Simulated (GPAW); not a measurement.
Entries from a set of simulations; values are calculated unless marked as measured.

```cif
data_ir
_symmetry_space_group_name_H-M 'P 1'
_symmetry_Int_Tables_number 1
_cell_length_a 2.7153
_cell_length_b 2.7153
_cell_length_c 29.4400
_cell_angle_alpha 90.000
_cell_angle_beta 90.000
_cell_angle_gamma 90.000
_cell_volume 217.06
loop_
_atom_site_label
_atom_site_type_symbol
_atom_site_fract_x
_atom_site_fract_y
_atom_site_fract_z
_atom_site_occupancy
Ir1 Ir 0.50000 0.50000 0.27174 1
Ir2 Ir 0.00000 0.00000 0.33696 1
Ir3 Ir 0.50000 0.50000 0.40217 1
Ir4 Ir 0.00000 0.00000 0.46739 1
Ir5 Ir 0.50000 0.50000 0.53356 1
Ir6 Ir 0.00000 0.00000 0.59954 1
Ir7 Ir 0.50000 0.50000 0.66628 1
Ir8 Ir 0.00000 0.00000 0.72890 1
_calc_subject 'A 8-layer slab of Ir(100): simulated STM images'
_calc_method 'GPAW, PAW setups; slab in vacuum (and 1 further level or step)'
_calc_program 'GPAW 26.7.0'
_calc_settings_of_one_run 'mode pw, cutoff 400 eV, PBE, k mesh (12, 12), fermi-dirac smearing, smearing width 0.1 eV, nbands 160, dipole on, probe 5.8 Å, height 3.5 Å, STM (-1.5, 2) V'
_calc_cost '3 runs, 88 min in all on 1 thread of Intel Xeon Platinum 8488C (Sapphire Rapids), shared host (the runs of this entry)'
_calc_notes 'The images are of Tersoff-Hamann type: an s-wave tip, no tip-sample forces, heights closer than in a microscope. The in-plane lattice was kept as typed, which isn’t the functional’s own and leaves some strain; spin-orbit coupling and temperature are left out.'
_calc_work_function_both_faces '5.54 eV'
_calc_dipole_along_the_normal '-1.1e-5 e Å, near the numerical noise'
_calc_corrugation_at_minus_1p5_v '0.0879 Å'
_calc_corrugation_at_2_v '0.113 Å'
```

[Logs are printed without paths, hosts, clocks, repeated set-up lines and the standing remarks that a program may print on its own settings, such as how far it seeks lower states.]

[Hosts, paths, dates, database ids (printed as entryN), source tags and the programs' standing remarks are cut or masked in the printed files.]
